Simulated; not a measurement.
# Electron–phonon scattering in Na (Im-3m), part 2 of 3

How good a conductor is Na (Im-3m) when only phonons scatter, and how much computing does the answer need?

DFT PBE, scalar-relativistic, plane waves, PAW.

So far. Step 2 (Relaxation): The largest force is now zero by symmetry and the largest stress component 0.036 GPa, small enough for phonons. The relaxed cell has a = 4.193 Å (conventional setting).

## 3. Phonons: q 2×2×2, k 6×6×6

Couplings are defined for a stable lattice alone, so phonons come first.

input.yaml

```yaml
crystal:
  lattice:
    - [-2.096458875, 2.096458875, 2.096458875]
    - [2.096458875, -2.096458875, 2.096458875]
    - [2.096458875, 2.096458875, -2.096458875]
  atoms:
    - { symbol: Na, position: [0.0, 0.0, 0.0] }
kpoints:
  mp_grid: { grid: [6, 6, 6] }
hamiltonian:
  xc: pbe
scf:
  occupations: { method: methfessel_paxton, width: 0.2 }
output:
  eigenvalues: true
phonons:
  method: dfpt
  qmesh: [2, 2, 2]
  temperatures: { t_max: 1000, t_step: 50 }
  qpath:
    path:
      - [[0.0, 0.0, 0.0], [0.5, -0.5, 0.5], [0.0, 0.0, 0.5], [0.0, 0.0, 0.0], [0.25, 0.25, 0.25], [0.5, -0.5, 0.5]]
      - [[0.25, 0.25, 0.25], [0.0, 0.0, 0.5]]
    npoints: 10
```

On the command line:

```bash
dft run input.yaml --threads 4 --pin off --max-ram 10240MiB --backend cpu --events-out ev --progress --plain --runs-dir out
```

Numbers of over 12 decimals in the logs are rounded to 6 here.

What it wrote:

```text
[...]
Crystal: 1 atoms, lattice volume = 36.857 Å³
Basis set: ecut = 420 eV, 683 PW (Γ), exchange–correlation on 50×50×50 points (8 copies of the dense FFT grid, shifted against one another)
Bands: 9, of which v1, the nominal top of the filled ones, is band 5 counted from 1 (4 counted from 0)
Symmetry: 48 space group operations
k-points: 16 of 216
[...]
SCF iter   1: F=—  HF=-1486.385654 eV  |F-HF|=—  |Δ(HF+E_count)|=         —  Δρ=4.91e-4  dr2=4.71e-5  ethr=1.77e-3  ⟨swp⟩=4.9  Hψ=860  notcnv=0
[...]
SCF iter   6: F=-1486.385546 eV  HF=-1486.385546 eV  |F-HF|=7.50e-12  |Δ(HF+E_count)|=   1.92e-9  S|Δr|=    0.00e0  Δρ=2.08e-7  dr2=6.35e-12  ethr=1.00e-12  ⟨swp⟩=5.1  Hψ=647  notcnv=0
SCF 1 converged in 6 iterations: F = -1486.385546 eV  dr2 = 6.35e-12
[...]
NSCF: frozen V_eff on 16 k-points
[...]
DFPT response loops at q = (0, 0, 0) (fractional): preconditioner auto → Kerker (q_TF=auto, 2.157 Å⁻¹) (partly filled bands, converged f_vac=0.000); β = 1.00, the filter's whole step (`scf.mixing.beta` (0.50) is not read by the response loops under this deck's `scf.mixing.preconditioner`; to damp them name `kerker` or `kerker_dos`, under which they read `scf.mixing.beta`, and type it under 1.00, their step now; both keys bind the ground state too); Broyden in place of MSR1
[...]
SCF converged after 6 iterations
Stability not checked: this state was not tested for a lower state beside it, because cold or Methfessel-Paxton smearing, or corrected tetrahedra, fill the levels in a way that the test cannot read (fill_not_monotonic; see scf.lower_state_search)
Free energy (F): -1486.385546 eV
[...]
Internal energy: -1486.373401 eV  (E = F + TS)
E sigma→0 (E₀):  -1486.382510 eV
Entropy (-TS):   -0.012145 eV (-12.145 meV/atom)
Fermi energy:    1.789347 eV
[...]
--- Band table (eV; the first three rows and the last of 16) ---
[...]
--- Phonons (Γ-DFPT): 1 representative perturbation + reference (Σ response iterations 3) ---
  ASR residual: 2.933e-4 → 0.000e0 eV/Å²; symmetrization residual: 3.407e-13 eV/Å²
  ASR residual per site (eV/Å²): 2.93e-4
  Γ frequencies (cm⁻¹): 0.00 0.00 0.00
--- Phonons (arbitrary-q DFPT): 3 irreducible q on the 2×2×2 mesh ---
  q = [0.0000, 0.0000, 0.0000] (star 1, of the zone-centre solve; hermiticity 3.35e-10, symmetrization 1.05e-9): 0.00 0.00 0.00
  q = [0.0000, 0.0000, -0.5000] (star 6, 2 solved perturbations in 114 linear systems a pass and spin channel, the states on 68 of 216 k-point pairs; hermiticity 2.07e-12, symmetrization 3.53e-12): 28.38 87.30 118.05
  q = [-0.5000, -0.5000, -0.5000] (star 1, 1 solved perturbation on 30 of 216 k-point pairs; hermiticity 1.15e-12, symmetrization 8.81e-13): 117.57 117.57 117.57
  sum rule: each row above includes the acoustic sum rule's correction from the zone centre's row sums; it moved no ω² by more than (1.86 cm⁻¹)²
  mesh force constants: q→R imaginary residual 0.00e0; ASR residual 2.933e-4 → 0.000e0 eV/Å²; symmetrization residual 6.661e-16 eV/Å²
  interpolated dispersion: 62 rows × 3 modes
  density of states and harmonic sums: on the 22×22×22 q-mesh, interpolated from the force constants of a 2×2×2 supercell (no non-analytic term)
  largest difference from the sums on the solved wave vectors: F 6.14e-2 eV, S 9.37e-5 and C_V 3.23e-5 eV/K
  zero-point energy: 0.015094 eV/cell   skipped modes (ω ≤ 0): 3   left out of the sums: 9.39e-5 of the cell's modes: C_V's classical limit lies that fraction below 3 k_B per atom; for a crystal, a wire or a layer, F and S can be off by more, and a phonons.interpolated_qmesh denser along its periods is the remedy for the sampling
```

Elapsed: 1.8 s, on 4 threads of Arm Neoverse V1, shared host; peak memory 0.33 GiB; 5.9 s of CPU time.

Numbers from this step:

| Item | Value |
| --- | --- |
| zero point energy | 0.01509 eV/cell |
| share of imaginary modes in the plain interpolation between solved wavevectors | 0 |
| highest frequency, solved or plainly interpolated | 118.1 cm⁻¹ |
| Debye temperature (second moment) | 159 K |

Solved on the 2×2×2 mesh alone; all other wavevectors are interpolated. Phonon branches along the path, in cm⁻¹:

```csv
point,branch 1,branch 2,branch 3
Γ,0,0,0
halfway,84,85,85
H,118,118,118
halfway,86,104,118
N,28,87,118
halfway,20,62,84
Γ,0,0,0
halfway,50,50,98
P,88,88,88
halfway,72,110,110
H,118,118,118
jump to P,88,88,88
halfway,54,88,110
N,28,87,118
```

The phonon branches as a text plot (rows in cm⁻¹):

```
    116 |          ************                        ****   ***
    111 |         *   **       *                     ** *
    106 |        *     ***      *           ***     *        *
    101 |                 *                        *        *
     96 |       *       *                  *   *  *    *
     91 |                  *                     *         *
     86 |     **         *  ***           *     *     *    ******
     81 |                      * *             *           *
     76 |                       *             *  *
     71 |    *            *       *                  *
     66 |                                *   *    *         *
     62 |                        *          *       *        *
     57 |   *                                      *
     52 |   *                     **       *
     47 |                  *            *                     *
     42 |                          *      *
     37 |  *                        *
     32 |                   *            *                     **
     27 |                    ****   *
     22 |                        *     **
     17 | *                       *  *
     12 |                          * * *
      7 |                           *
      2 |*                           **
         Γ           H       N        Γ         P        H|P    N
```

Lowest modes at the softest wavevector of the mesh. Modes at q = (0.000, 0.000, 0.500):

```csv
mode,frequency (cm⁻¹)
1,28.4
2,87.3
3,118.1
```

Displacements in mode 1 (28.4 cm⁻¹), the largest set to 1, in the home cell:
```
Na1  1.00 -1.00  0.00
```

Displacements in mode 3 (118.1 cm⁻¹), the largest set to 1, in the home cell:
```
Na1 1.00 1.00 0.00
```

Among the solved wavevectors the lowest mode, translations apart, is 28.4 cm⁻¹, so these are real on this k mesh.

## 4. Coupling and resistivity: q 2×2×2, k 6×6×6, scattering 8×8×8

A first run on coarse meshes.

input.yaml, as its differences from that of step 3:

```diff
@@ -24 +24,6 @@
     npoints: 10
+  electrical_resistivity:
+    mesh: [8, 8, 8]
+    temperatures: [20.0, 50.0, 80.0, 100.0, 150.0, 200.0, 273.0, 300.0, 400.0, 500.0, 600.0, 800.0]
+  superconductivity: { mesh: [8, 8, 8], eliashberg_equations: false }
+  electron_occupations: "off"
```

What it wrote:

```text
[...]
Crystal: 1 atoms, lattice volume = 36.857 Å³
Basis set: ecut = 420 eV, 683 PW (Γ), exchange–correlation on 50×50×50 points (8 copies of the dense FFT grid, shifted against one another)
Bands: 9, of which v1, the nominal top of the filled ones, is band 5 counted from 1 (4 counted from 0)
Symmetry: 48 space group operations
k-points: 16 of 216
[...]
SCF iter   1: F=—  HF=-1486.385654 eV  |F-HF|=—  |Δ(HF+E_count)|=         —  Δρ=4.91e-4  dr2=4.71e-5  ethr=1.77e-3  ⟨swp⟩=4.9  Hψ=860  notcnv=0
[...]
SCF iter   6: F=-1486.385546 eV  HF=-1486.385546 eV  |F-HF|=7.50e-12  |Δ(HF+E_count)|=   1.92e-9  S|Δr|=    0.00e0  Δρ=2.08e-7  dr2=6.35e-12  ethr=1.00e-12  ⟨swp⟩=5.1  Hψ=647  notcnv=0
SCF 1 converged in 6 iterations: F = -1486.385546 eV  dr2 = 6.35e-12
[...]
SCF iter   1: F=—  HF=-1486.385654 eV  |F-HF|=—  |Δ(HF+E_count)|=         —  Δρ=4.91e-4  dr2=4.71e-5  ethr=1.77e-3  ⟨swp⟩=4.9  Hψ=860  notcnv=0
[...]
SCF iter   6: F=-1486.385546 eV  HF=-1486.385546 eV  |F-HF|=6.82e-12  |Δ(HF+E_count)|=   1.92e-9  S|Δr|=    0.00e0  Δρ=2.08e-7  dr2=6.37e-12  ethr=1.00e-12  ⟨swp⟩=1.7  Hψ=422  notcnv=0
SCF 2 converged in 6 iterations: F = -1486.385546 eV  dr2 = 6.37e-12
[...]
SCF converged after 6 iterations
[...]
Free energy (F): -1486.385546 eV
[...]
Internal energy: -1486.373401 eV  (E = F + TS)
E sigma→0 (E₀):  -1486.382510 eV
Entropy (-TS):   -0.012145 eV (-12.145 meV/atom)
Fermi energy:    1.789347 eV
[...]
--- Band table (eV; the first three rows and the last of 16) ---
[...]
ASR residual: 2.942e-4 → 0.000e0 eV/Å²; symmetrization residual: 3.407e-13 eV/Å²
  ASR residual per site (eV/Å²): 2.94e-4
  Γ frequencies (cm⁻¹): 0.00 0.00 0.00
--- Phonons (arbitrary-q DFPT): 3 irreducible q on the 2×2×2 mesh ---
[...]
interpolated dispersion: 62 rows × 3 modes
[...]
--- Electrical resistivity: potentials and phonons of a 2×2×2 supercell ---
  scattering by harmonic phonons alone, with no dipole-dipole term; scattering by other electrons, impurities, surfaces and spin disorder is left out, and so is spin–orbit coupling
  the resistivity is that of a variational response, whose dependence on the energy is improved iteratively
  at the Fermi level of each mesh (of a tensor a third of its trace):
           mesh   spin    states/(eV spin)  plasma energy (eV)         λ      λ_tr    ħω_log (meV)
          8×8×8                     0.2427              5.9668    0.2041    0.1207          10.167
          4×4×4                     0.2505              5.6082    0.2008    0.1384          11.375
  resistivity on the deck's mesh, µΩ·cm:
     T (K)       trace/3  mesh converged            xx            yy            zz    lowest order   relaxation time
     20.00     2.4923e-2              no     2.4923e-2     2.4923e-2     2.4923e-2       3.0074e-2         4.6623e-2
     50.00     3.6296e-1              no     3.6296e-1     3.6296e-1     3.6296e-1       3.9136e-1         6.2630e-1
     80.00     8.4059e-1              no     8.4059e-1     8.4059e-1     8.4059e-1       8.6468e-1          1.4350e0
    100.00      1.1522e0              no      1.1522e0      1.1522e0      1.1522e0        1.1725e0          1.9572e0
    150.00      1.8944e0              no      1.8944e0      1.8944e0      1.8944e0        1.9117e0          3.1965e0
    200.00      2.6078e0              no      2.6078e0      2.6078e0      2.6078e0        2.6266e0          4.3881e0
    273.00      3.6282e0              no      3.6282e0      3.6282e0      3.6282e0        3.6518e0          6.0939e0
    300.00      4.0024e0              no      4.0024e0      4.0024e0      4.0024e0        4.0281e0          6.7199e0
    400.00      5.3823e0              no      5.3823e0      5.3823e0      5.3823e0        5.4164e0          9.0275e0
    500.00      6.7586e0              no      6.7586e0      6.7586e0      6.7586e0        6.8018e0          1.1328e1
    600.00      8.1358e0              no      8.1358e0      8.1358e0      8.1358e0        8.1886e0          1.3627e1
    800.00      1.0902e1              no      1.0902e1      1.0902e1      1.0901e1        1.0975e1          1.8234e1
  mean free path at 20 K (of a tensor a third of its trace): 5876 nm by what each carries, 5665 by the Fermi surface alone
  Hall coefficient in a weak field at 20 K (a third of the trace): -2.285e-10 m³/C (as a tensor it moves by 10.1 % between the two finest meshes); by each state's relaxation time: -2.602e-10 m³/C; by a constant relaxation time: -2.288e-10 m³/C
[...]
the resistivity times a path that all electrons share, by the Fermi surface of the deck's mesh alone (a third of the trace): 1.412e-15 Ω·m²
  not converged in the mesh (λ; λ_tr; the resistivity at 20 K by 26.49 %; the resistivity at 50 K by 21.79 %; the resistivity at 80 K by 26.77 %; the resistivity at 100 K by 27.72 %; the resistivity at 150 K by 28.50 %; the resistivity at 200 K by 28.64 %; the resistivity at 273 K by 28.44 %; the resistivity at 300 K by 28.33 %; the resistivity at 400 K by 27.76 %; the resistivity at 500 K by 27.23 %; the resistivity [...]
  vibrations of 8 cells: unjudged by the run; compare a larger repeat
  the changes of the potential over all sites missed a rigid shift's by 0.00 % (the site terms' by 0.04 %)
  between the force constants' wavevectors the phonons are obtained by Fourier interpolation alone: phonons.electron_occupations is off
--- Superconductivity: potentials and phonons of a 2×2×2 supercell ---
  pairing by harmonic phonons, in the closed forms alone; spin fluctuations are left out, and so is spin–orbit coupling
           mesh         λ    ħω_log (meV)  μ* declared at (meV)
          8×8×8    0.2041          10.167               11.288
          4×4×4    0.2008          11.375               11.880
  λ by the species' shares of the modes' patterns: Na 0.2041
  transition temperature on the deck's mesh (K), isotropic and anisotropic, restricted to the Fermi surface (FSR) and over the full bandwidth (FBW), and the last with the density of states resolved in a narrower window:
        μ*   McMillan   Allen–Dynes      iso. FSR      iso. FBW    aniso. FSR    aniso. FBW  narrow window
      0.08      0.002         0.002             -             -             -             -              -
      0.10      0.000         0.000             -             -             -             -              -
      0.12      0.000         0.000             -             -             -             -              -
      0.13      0.000         0.000             -             -             -             -              -
      0.14      0.000         0.000             -             -             -             -              -
      0.16      0.000         0.000             -             -             -             -              -
      0.20          -             -             -             -             -             -              -
  not judged without the Eliashberg equations: between neighbouring meshes, the two finest first, λ moves by 1.62 %
  vibrations of 8 cells: unjudged by the run; compare a larger repeat
[...]
```

Run time: 5.6 s. Hardware: 4 threads; peak memory 0.35 GiB; 17 s of CPU time.

Numbers from this step:

| Quantity | Value |
| --- | --- |
| resistivity at 300 K | 4.002 μΩ cm |
| coupling constant λ | 0.2041 |
| density of states at the Fermi level | 0.2427 states/eV a spin and cell |
| log mean phonon energy ħω_log | 10.17 meV |
| transport coupling constant λ_tr | 0.1207, 0.1207, 0.1207 (xx, yy, zz) |
| Drude plasma energy | 5.967, 5.967, 5.967 eV (xx, yy, zz) |
| resistivity times mean free path | 14.12, 14.12, 14.12 × 10⁻¹⁶ Ω m² (xx, yy, zz) |
| second-moment phonon energy ħω₂ | 11.29 meV |
| coupling λ by branch | 0.0507, 0.0222, 0.131 (branches by rank of frequency) |

The Eliashberg function α²F has structure finer than the step of the table below, so its rows give means over 0.5 meV, whole bins alone (the curve runs from 0.057 to 14.6 meV). Peaks (meV: height): α²F 10.81: 0.155, 13.66: 0.419; α²F tr 10.81: 0.119, 14.01: 0.295.

Eliashberg function α²F against phonon energy; means over each step:

```csv
phonon energy (meV),α²F,α²F tr
0.5,0,0
1.0,7.2e-5,4.4e-5
1.5,2.9e-4,1.0e-4
2.0,8.3e-4,2.2e-4
2.5,0.00210,5.4e-4
3.0,0.00423,0.00120
3.5,0.00763,0.00227
4.0,0.0123,0.00389
4.5,0.0183,0.00645
5.0,0.0250,0.00997
5.5,0.0361,0.0140
6.0,0.0385,0.0173
6.5,0.0360,0.0194
7.0,0.0377,0.0203
7.5,0.0392,0.0209
8.0,0.0395,0.0201
8.5,0.0389,0.0185
9.0,0.0422,0.0209
9.5,0.0522,0.0275
10.0,0.0678,0.0373
10.5,0.0953,0.0568
11.0,0.117,0.0803
11.5,0.103,0.0648
12.0,0.105,0.0650
12.5,0.136,0.0800
13.0,0.217,0.133
13.5,0.367,0.244
14.0,0.399,0.287
```

Resistivity, by row:

```csv
T (K),ρ_xx (μΩ cm),ρ_yy,ρ_zz,"ρ by Ziman's lowest order, mean","ρ by relaxation times, mean",within 2 % of the coarser mesh
20,0.02492,0.02492,0.02492,0.03007,0.04662,no
50,0.363,0.363,0.363,0.3914,0.6263,no
80,0.8406,0.8406,0.8406,0.8647,1.435,no
100,1.152,1.152,1.152,1.173,1.957,no
150,1.894,1.894,1.894,1.912,3.197,no
200,2.608,2.608,2.608,2.627,4.388,no
273,3.628,3.628,3.628,3.652,6.094,no
300,4.002,4.002,4.002,4.028,6.72,no
400,5.382,5.382,5.382,5.416,9.027,no
500,6.759,6.759,6.759,6.802,11.33,no
600,8.136,8.136,8.136,8.189,13.63,no
800,10.9,10.9,10.9,10.97,18.23,no
```

By its own test the run is not converged in the mesh. λ = 0.204 and 4.00 μΩ cm at 300 K. The run's own test puts 28 % between its two finest meshes on the component of the resistivity at 300 K that moves most, so it is not converged.

## 5. Electron–phonon run: q 2×2×2, k 8×8×8, scattering 12×12×12

The next rung changes the k mesh of the density and its response; the scattering mesh, which samples the Fermi surface.

input.yaml, the sections that differ from step 4:

```yaml
kpoints:
  mp_grid: { grid: [8, 8, 8] }
phonons:
  method: dfpt
  qmesh: [2, 2, 2]
  temperatures: { t_max: 1000, t_step: 50 }
  qpath:
    path:
      - [[0.0, 0.0, 0.0], [0.5, -0.5, 0.5], [0.0, 0.0, 0.5], [0.0, 0.0, 0.0], [0.25, 0.25, 0.25], [0.5, -0.5, 0.5]]
      - [[0.25, 0.25, 0.25], [0.0, 0.0, 0.5]]
    npoints: 10
  electrical_resistivity:
    mesh: [12, 12, 12]
    temperatures: [20.0, 50.0, 80.0, 100.0, 150.0, 200.0, 273.0, 300.0, 400.0, 500.0, 600.0, 800.0]
  superconductivity: { mesh: [12, 12, 12] }
# crystal, hamiltonian, scf, output: as in step 4
```

What it wrote:

```text
[...]
Crystal: 1 atoms, lattice volume = 36.857 Å³
Basis set: ecut = 420 eV, 683 PW (Γ), exchange–correlation on 50×50×50 points (8 copies of the dense FFT grid, shifted against one another)
Bands: 9, of which v1, the nominal top of the filled ones, is band 5 counted from 1 (4 counted from 0)
Symmetry: 48 space group operations
k-points: 29 of 512
[...]
converged in the mesh: between neighbouring meshes, the two finest first, λ moves by 0.79 % and 1.64 % and the anisotropic transition temperature over the full bandwidth at μ* = 0.13 by nothing (neither mesh has one) and nothing (neither mesh has one); converged means that the two finest part by at most 2.00 % and 5.00 %
  vibrations of 8 cells: unjudged by the run; compare a larger repeat
[...]
[key lines of the parts left out:]
SCF converged after 7 iterations
Free energy (F): -1486.406174 eV
Fermi energy:    1.837609 eV
```

Wall time 10 s (4 threads); peak memory 0.47 GiB; 35 s of CPU time.

This step gave:

```
zero point energy                                 : 0.01571 eV/cell
highest frequency, solved or plainly interpolated : 126.6 cm⁻¹
Debye temperature (second moment)                 : 166 K
resistivity at 300 K                              : 4.029 μΩ cm
coupling constant λ                               : 0.2138
density of states at the Fermi level              : 0.2394 states/eV a spin and cell
log mean phonon energy ħω_log                     : 10.58 meV
transport coupling constant λ_tr                  : 0.1225, 0.1225, 0.1225 (xx, yy, zz)
Drude plasma energy                               : 5.986, 5.986, 5.986 eV (xx, yy, zz)
resistivity times mean free path                  : 14.07, 14.07, 14.07 × 10⁻¹⁶ Ω m² (xx, yy, zz)
second-moment phonon energy ħω₂                   : 11.92 meV
coupling λ by branch                              : 0.0419, 0.0236, 0.148 (branches by rank of frequency)
```

Table of Eliashberg function α²F by phonon energy; read off at these points:

```csv
phonon energy (meV),α²F,α²F tr
1.00,0,0
1.50,2.0e-4,7.3e-5
2.00,8.6e-4,1.8e-4
2.50,0.00224,4.9e-4
3.00,0.00448,1.0e-3
3.50,0.00794,0.00201
4.00,0.0133,0.00370
4.50,0.0184,0.00600
5.00,0.0214,0.00781
5.50,0.0252,0.0100
6.00,0.0296,0.0132
6.50,0.0335,0.0165
7.00,0.0356,0.0183
7.50,0.0386,0.0195
8.00,0.0439,0.0195
8.50,0.0439,0.0205
9.00,0.0467,0.0223
9.50,0.0487,0.0232
10.00,0.0559,0.0287
10.50,0.0697,0.0389
11.00,0.0948,0.0600
11.50,0.100,0.0620
12.00,0.101,0.0606
12.50,0.112,0.0634
13.00,0.130,0.0735
13.50,0.171,0.105
14.00,0.259,0.159
14.50,0.370,0.242
14.78,0.401,0.281
15.00,0.395,0.290
15.50,0.139,0.0936
```

By its own test the run is not converged in the mesh. λ = 0.214 and 4.03 μΩ cm at 300 K, against 0.204 and 4.00 in the run with q 2×2×2, k 6×6×6, scattering 8×8×8 (+4.8 % and +0.7 %). N(E_F) moves by -1.4 % and the coupling-weighted phonon energy by +5.6 %; λ goes as N/ω², which would give -11.6 % if the matrix elements stayed.

(Part 2 of 3 ends here.)

[Logs are printed without paths, hosts, clocks, repeated set-up lines and the standing remarks that a program may print on its own settings, such as how far it seeks lower states.]

[Hosts, paths, dates, database ids (printed as entryN), source tags and the programs' standing remarks are cut or masked in the printed files.]
